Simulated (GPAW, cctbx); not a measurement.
# What do these deviations say about the bonding?

(BaO)1(NaCl)1, P4/mmm (no. 123), a = 3.8590 Å, b = 3.8590 Å, c = 6.3778 Å, α = 90.00°, β = 90.00°, γ = 90.00°.

| atom | mult. | x | y | z |
| --- | --- | --- | --- | --- |
| Ba1 | 1 | 0 | 0 | 0 |
| Cl1 | 1 | 0 | 0 | 1/2 |
| Na1 | 1 | 1/2 | 1/2 | 1/2 |
| O1 | 1 | 1/2 | 1/2 | 0 |

The cell is a (BaO)1(NaCl)1 superlattice along [001] of the rock-salt type, started at the mean lattice constant and relaxed freely, with no substrate.

Absolute values of the static structure factors of the conventional cell from DFT (PBE, GPAW) against free spherical atoms, in electrons:

```csv
hkl,d (Å),free atoms,crystal
001,6.378,34.18,34.72
100,3.859,47.41,47.25
101,3.302,36.80,36.21
002,3.189,76.02,76.86
110,2.729,72.62,73.17
111,2.509,29.90,30.11
102,2.458,42.50,42.31
003,2.126,28.57,28.66
112,2.073,65.52,65.59
200,1.929,63.47,63.45
```

**Question.** Which way does charge move, and which reflections show it best?

Project each element's phase sum on the total phase. |F| rises if density moves to atoms that scatter in phase and falls if it moves to atoms that scatter against it; the rule is for low angles, since changes of shape take over beyond. Where all elements are in phase the terms compete, and the compactness of the donor's and the acceptor's density matters too.

| hkl | Ba in phase | Cl in phase | Na in phase | O in phase | change (e) | (%) |
| --- | --- | --- | --- | --- | --- | --- |
| 001 | +1.0 | -1.0 | -1.0 | +1.0 | +0.55 | +1.6 |
| 100 | +1.0 | +1.0 | -1.0 | -1.0 | -0.16 | -0.3 |
| 101 | +1.0 | -1.0 | +1.0 | -1.0 | -0.58 | -1.6 |
| 002 | +1.0 | +1.0 | +1.0 | +1.0 | +0.84 | +1.1 |
| 110 | +1.0 | +1.0 | +1.0 | +1.0 | +0.55 | +0.8 |
| 111 | +1.0 | -1.0 | -1.0 | +1.0 | +0.21 | +0.7 |
| 102 | +1.0 | +1.0 | -1.0 | -1.0 | -0.19 | -0.4 |
| 003 | +1.0 | -1.0 | -1.0 | +1.0 | +0.10 | +0.3 |

Low-angle reflections that set elements apart and change by more than 0.05 e: 001, 100, 101, 111, 102 and 003. The signs fit a gain of density on Cl and O and a loss on Ba and Na. The best witness is 001, +1.6 %, where O enters with +1.0. The real-space density agrees: Voronoi charges Ba +0.19, Cl -0.09, Na +0.41, O -0.52 e. The shortest bond, Ba–O, has Δρ = +0.02 e/Å³ at its midpoint, which with the charge transfer marks a mainly ionic contact.

Measured cost of the runs behind these results (BaNaClO), on shared hosts:

| program | run | level | atoms | k-mesh | cutoff | hardware | wall time |
| --- | --- | --- | --- | --- | --- | --- | --- |
| GPAW | relaxation | PBE | 4 | 6×6×4 | 900 eV | 4 MPI ranks of Arm Neoverse V1 | 2.5 min |
| GPAW | SCF and density | PBE | 4 | 7×7×4 | 550 eV | 4 MPI ranks of Arm Neoverse V1 | 12 s |
| cctbx | structure factors | – | – | – | – | 1 thread of Arm Neoverse V1 | 0.29 s |

Each time is that of one step. Some steps read the files of earlier runs, which need not all be listed here.

[Outputs are excerpts: Python notices, other lines and further rows are left out; steps that failed or that the build refused (PBEsol, TPSS) are not shown.]

[Logs are printed without paths, hosts, clocks, repeated set-up lines and the standing remarks that a program may print on its own settings, such as how far it seeks lower states.]
